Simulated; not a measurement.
```xyz
3
Lattice="3.146 0.000 0.000 -1.573 2.724 0.000 0.000 0.000 30.000" Properties=species:S:1:pos:R:3 subject="Lattice dynamics of WS2 monolayer (2H)" method="DFT PBEsol, scalar-relativistic, plane waves, PAW; PAW set soft_1" program="unnamed code" settings_of_one_run="cutoff 420 eV, 12×12×1 k-mesh, 6×6×1 q-mesh, fixed occupations, PAW set soft 1" cost="4 runs, 12 min in all on 4 threads of Arm Neoverse V1, shared host (the runs of this entry)" notes="Values taken over the cell’s volume include its vacuum. The program’s warnings: phonon interpolation lacks quadrupole term. In a sheet or slab the interpolated bending branch near Γ is rough, since the rotational sum rule isn’t imposed. The program warns that the interpolation holds no quadrupole term, so branches close to Γ can be off in this crystal. Spin-orbit coupling is left out, which can matter for the heavy elements here. The PAW files were made for PBE and serve the other functionals too. The starting cell was built on a prototype and not taken from a measurement. These are harmonic frequencies at zero temperature: anharmonic shifts, linewidths and thermal expansion are left out." space_group_after_relaxation_within_0p01_a="P-6m2" area_per_atom="2.86 Å²" gap_on_the_k_mesh="1.94 eV" highest_optical_mode_at_the_zone_centre_no_lo_to_term="438 cm⁻¹" lowest_optical_zone_centre_mode="295 cm⁻¹" largest_born_charge_third_of_the_trace="-0.446 e" lowest_mode_on_the_q_mesh_acoustic_modes_at_gamma_apart="39.2 cm⁻¹" highest_frequency_on_the_path_or_at_a_solved_wavevector="438 cm⁻¹" zero_point_energy_per_atom="52.2 meV" heat_capacity_at_300_k="21.1 J/(mol atoms K)" vibrational_entropy_at_300_k="23.0 J/(mol atoms K)" imaginary_modes_on_the_6x6x1_q_mesh="none"
W     0.000    1.816   10.000
S     1.573    0.908   11.567
S     1.573    0.908    8.433
```

[Logs are printed without paths, hosts, clocks, repeated set-up lines and the standing remarks that a program may print on its own settings, such as how far it seeks lower states.]

[Hosts, paths, dates, database ids (printed as entryN), source tags and the programs' standing remarks are cut or masked in the printed files.]
